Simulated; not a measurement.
Entries from a set of simulations; values are calculated unless marked as measured.

InCl3 monolayer in a perpendicular field. The cell holds 8 atoms: 6 Cl and 2 In. Cell: a = 6.470 Å, b = 6.470 Å, c = 20.917 Å, α = 90.0°, β = 90.0°, γ = 120.0°. Vacuum lies along c. The calculation used plane-wave DFT, PBE-D3(BJ), built-in PAW (set soft_1); PAW set soft_1 (and 1 further level or step), with cutoff 420 eV, 12×12×1 k-mesh, smearing width 0.02585 eV, 1 layers, stack InCl3 monolayer, PAW set soft 1 in one of its runs. The gap without field is 3.85 eV, the ionisation energy, upper face is 8.16 eV and the electron affinity, upper face is 4.31 eV. The equivalent conductor thickness, atoms held is 4.02 Å. It took 4 runs, 3.2 min in all on 2 threads of Intel Xeon Platinum 8488C (Sapphire Rapids), shared host (the runs of this entry). The induced dipole equals that of a perfect conductor 4.02 Å thick, while the outer atoms lie 2.92 Å apart; an out-of-plane ε follows only once a thickness t is chosen, by 1 − 1/ε = 4.02 Å / t. The gap stays within 0.01 eV of 3.85 eV over the fields run, up to 0.1 V/Å in size. The program's warnings: xc potential rough in thin density. Semilocal functionals give gaps that are too small, and excitons are not included. Spin-orbit coupling is left out, which matters for the bands of elements this heavy.

```xyz
8
Lattice="6.4701 0.0000 0.0000 -3.2351 5.6033 0.0000 0.0000 0.0000 20.9166" Properties=species:S:1:pos:R:3
Cl    4.1799    0.0000    9.0000
Cl   -2.0899    3.6199    9.0000
Cl    1.1451    1.9834    9.0000
In    0.0000    3.7355   10.4583
In    3.2351    1.8678   10.4583
Cl    2.2902    0.0000   11.9166
Cl   -1.1451    1.9834   11.9166
Cl    2.0899    3.6199   11.9166
```

[Logs are printed without paths, hosts, clocks, repeated set-up lines and the standing remarks that a program may print on its own settings, such as how far it seeks lower states.]

[Hosts, paths, dates, database ids (printed as entryN), source tags and the programs' standing remarks are cut or masked in the printed files.]

[Maps of the electrostatic potential energy from the program leave out the sawtooth potential of an applied field or a dipole correction, so their vacuum need not be flat; planar profiles and work functions include it.]
